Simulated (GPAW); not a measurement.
# STM contrast on 1T-CdBrI monolayer, part 2 of 2

Wanted: filled- and empty-state images of 1T-CdBrI monolayer, with its work function.

GPAW 26.7.0; GPAW, PAW setups; layer in a repeated cell with vacuum, relaxation of atoms and in-plane cell (the session's first sound run).

So far. Step 2 (Relaxing the atoms): The relaxation lowered the energy of the cell by 1.56 eV (energies extrapolated to zero smearing; the optimiser's log prints free energies). The largest force left on a free atom is 0.0065 eV/Å.

### 3. The slab's potential (continued)

Tip height over the top atom over a1 and a2. Sample bias 1.5 V, constant current at the mean current 4.0 Å over the top atom.

Values in Å, 12 rows by 16 columns, each cell a mean:
```
3.91 3.92 3.94 3.96 3.99 4.01 4.02 4.03 4.03 4.02 4.00 3.98 3.95 3.93 3.92 3.91
3.93 3.94 3.96 3.99 4.01 4.02 4.03 4.03 4.03 4.02 4.00 3.98 3.95 3.93 3.92 3.92
3.96 3.98 3.99 4.01 4.03 4.03 4.04 4.03 4.03 4.01 4.00 3.98 3.96 3.95 3.94 3.95
4.00 4.01 4.02 4.03 4.04 4.04 4.04 4.03 4.03 4.02 4.01 4.00 3.98 3.98 3.98 3.99
4.02 4.03 4.03 4.03 4.04 4.04 4.04 4.03 4.03 4.02 4.02 4.01 4.00 4.00 4.01 4.01
4.03 4.03 4.03 4.03 4.03 4.03 4.03 4.03 4.03 4.03 4.03 4.02 4.02 4.02 4.02 4.03
4.02 4.02 4.02 4.01 4.01 4.02 4.02 4.03 4.03 4.03 4.03 4.04 4.04 4.03 4.03 4.03
4.01 4.00 3.99 3.99 4.00 4.00 4.01 4.02 4.03 4.03 4.04 4.04 4.04 4.03 4.02 4.01
3.98 3.97 3.96 3.96 3.98 3.99 4.00 4.02 4.03 4.04 4.04 4.04 4.03 4.02 4.00 3.99
3.94 3.93 3.93 3.94 3.96 3.98 4.00 4.01 4.03 4.03 4.03 4.03 4.01 3.99 3.97 3.95
3.91 3.91 3.92 3.93 3.96 3.98 4.00 4.02 4.03 4.03 4.02 4.01 3.99 3.96 3.94 3.92
3.90 3.91 3.92 3.94 3.97 3.99 4.01 4.02 4.03 4.03 4.01 4.00 3.97 3.94 3.92 3.91
```
Columns: a1 from 0 to 0.95; rows upwards: a2 from 0 to 0.95.

Local density of states summed over the bias window over a1 and a2. Sample bias 1.5 V, constant height 4.0 Å over the top atom.

Values in units of 1e-6 arbitrary, 12 rows by 16 columns, each cell a mean:
```
3.8 3.9 4.1 4.2 4.5 4.6 4.8 4.8 4.8 4.7 4.6 4.4 4.2 4.0 3.9 3.8
4.0 4.1 4.3 4.4 4.6 4.8 4.8 4.8 4.8 4.7 4.5 4.3 4.2 4.0 4.0 4.0
4.2 4.4 4.5 4.6 4.8 4.8 4.9 4.9 4.8 4.7 4.5 4.4 4.3 4.2 4.1 4.1
4.5 4.6 4.7 4.8 4.9 4.9 4.9 4.9 4.8 4.7 4.6 4.5 4.4 4.4 4.4 4.4
4.7 4.8 4.8 4.9 4.9 4.9 4.9 4.8 4.8 4.7 4.7 4.6 4.6 4.6 4.6 4.6
4.8 4.8 4.8 4.8 4.8 4.8 4.8 4.8 4.8 4.8 4.8 4.8 4.8 4.8 4.8 4.8
4.8 4.7 4.7 4.7 4.7 4.7 4.7 4.8 4.8 4.8 4.9 4.9 4.9 4.8 4.8 4.8
4.6 4.5 4.5 4.5 4.5 4.6 4.6 4.7 4.8 4.9 4.9 4.9 4.9 4.8 4.7 4.7
4.4 4.3 4.2 4.3 4.4 4.4 4.6 4.7 4.8 4.9 4.9 4.9 4.8 4.7 4.6 4.5
4.1 4.0 4.0 4.1 4.2 4.4 4.5 4.7 4.8 4.8 4.8 4.8 4.6 4.5 4.3 4.2
3.9 3.9 3.9 4.0 4.2 4.4 4.6 4.7 4.8 4.8 4.8 4.6 4.5 4.3 4.1 4.0
3.8 3.8 3.9 4.1 4.3 4.5 4.7 4.8 4.8 4.8 4.7 4.5 4.3 4.1 4.0 3.8
```
Columns: a1 from 0 to 0.95; rows upwards: a2 from 0 to 0.95.

The layer is gapped, so the Fermi level lies somewhere inside the gap, set by smearing and numerics, and these work functions are no property of the material; the band edges below the vacuum level are. The potential is flat to 3.8e-5 eV/Å where it is read, so the vacuum is wide enough. At -1 V the search found no usable constant-current contour near the set height, since the window lies inside the gap and carries no current, so the printed corrugation is no image; it is left out.

### 4. A changed run

One more run, with changed settings.

The input, run.py:

```python
import json
import numpy as np
from ase import Atoms
from gpaw import GPAW

slab = Atoms(
    ['I', 'Cd', 'Br'],
    positions=[
        [2.10272, 1.21401, 8.00000],
        [0.00000, -0.00000, 9.76040],
        [-0.00000, 2.42801, 11.27019]],
    cell=[[4.20544, -0.0, 0.0], [-2.10272, 3.64202, 0.0], [0.0, 0.0, 19.2702]],
    pbc=[True, True, False])

slab.calc = GPAW(mode='fd', h=0.4, xc='PBE', kpts={'size': (9, 9, 1), 'gamma': True},
                 occupations={'name': 'fermi-dirac', 'width': 0.05}, nbands='160%',
                 convergence={'density': 1e-05}, maxiter=75,
                 poissonsolver={'dipolelayer': 'xy'},
                 symmetry={'tolerance': 1e-3}, txt='slab.txt')
result = {}
energy = slab.get_potential_energy()
fermi = slab.calc.get_fermi_level()
v = slab.calc.get_electrostatic_potential().mean((0, 1)) - fermi
n = slab.calc.get_pseudo_density().mean((0, 1))
L = slab.cell[2, 2]
z = np.arange(len(v)) * L / len(v)
low, high = slab.positions[:, 2].min(), slab.positions[:, 2].max()
below, above = np.interp([low - 5.8, high + 5.8], z, v)
slopes = [np.interp(x, z, np.gradient(v, z)) for x in (low - 5.8, high + 5.8)]
eps = np.array([[slab.calc.get_eigenvalues(k, s) for k in range(len(slab.calc.get_ibz_k_points()))]
                for s in range(slab.calc.get_number_of_spins())]) - fermi
top, bottom = eps[eps < 0].max(), eps[eps > 0].min()
dipole = slab.get_dipole_moment()[2]
print(f'energy {energy:.4f} eV, Fermi level {fermi:.4f} eV, dipole {dipole:.5f} e A')
print(f'potential 5.8 A off the faces, from the Fermi level: lower {below:.4f} eV, upper {above:.4f} eV')
print(f'slope of the potential there: lower {slopes[0]:.5f}, upper {slopes[1]:.5f} eV/A')
print(f'nearest levels on the mesh: {top:.4f} and {bottom:.4f} eV')
print('magnetic moment', round(slab.get_magnetic_moment(), 3))
result.update(energy=energy, fermi=fermi, dipole=dipole, below=below, above=above, slopes=slopes, edges=[top, bottom],
              z=z.tolist(), v=v.tolist(), n=n.tolist(), positions=slab.positions.tolist(),
              forces=slab.get_forces(apply_constraint=False).tolist(), moments=slab.get_magnetic_moments().tolist())
json.dump(result, open('result.json', 'w'))
```

Launch:

```sh
OMP_NUM_THREADS=1 OPENBLAS_NUM_THREADS=1 python run.py
```

Run time: 9.9 s. Hardware: 1 thread of AMD EPYC 7R32 (Zen 2), shared host; peak memory 0.14 GiB.

The run finished. A setting was moved off its sound value on purpose, so it serves as a test and not as the result.

The fault put into the input: a grid far too coarse (mode = "fd" and h = 0.4).

The two runs compared:

```
                     quantity   this run  sound run  difference
dipole along the normal (e·Å)  -0.025112  -0.026584     0.00147
     upper work function (eV)     5.0631     5.0560     0.00705
     lower work function (eV)     4.7665     4.7416      0.0249
 upper ionisation energy (eV)     6.5964     6.6197     -0.0233
```

The two runs differ clearly in the dipole along the normal: -0.0251 e·Å against -0.0266 e·Å.

### 5. Results

```json
{
 "work function, upper and lower face (Fermi level placed in the gap by the smearing)": "5.056 and 4.742 eV",
 "ionisation energy from the upper face (highest filled level on the mesh)": "6.62 eV",
 "electron affinity from the upper face (lowest empty Kohn-Sham level on the mesh)": "4.06 eV",
 "dipole along the normal": "-0.0266 e Å",
 "corrugation at -2 V": "0.229 Å",
 "corrugation at 1.5 V": "0.141 Å"
}
```

In words: The corrugation at constant current is largest at -2 V, where the tip height varies by 0.23 Å over the cell. Negative sample bias images filled states, positive bias empty ones. The two faces differ by 0.31 eV, the step that the slab's dipole makes (e p/(ε0 A) gives 0.31 eV), so the dipole layer is needed. The levels nearest the Fermi level on the mesh lie 2.56 eV apart, so the slab is gapped there: the smearing puts the Fermi level inside the gap, and from either face the ionisation energy is the work function plus 1.6 eV. Both are Kohn-Sham levels on the mesh, and semilocal gaps are too small, so the affinity tends to come out too large and the ionisation energy too small. The images are of Tersoff-Hamann type: an s-wave tip, no tip-sample forces, heights closer than in a microscope. With elements this heavy, spin-orbit coupling can move band edges by tenths of an eV. The relaxation of atoms and cell ran in a fully periodic cell without the dipole layer, so the atoms of this polar layer felt a small spurious field. Biases count from a Fermi level whose place in the gap is arbitrary, so only their reach past the band edges has a meaning. The layer's cell and atoms come from the relaxation; spin-orbit coupling and temperature are left out.

[Logs are printed without paths, hosts, clocks, repeated set-up lines and the standing remarks that a program may print on its own settings, such as how far it seeks lower states.]

[Hosts, paths, dates, database ids (printed as entryN), source tags and the programs' standing remarks are cut or masked in the printed files.]
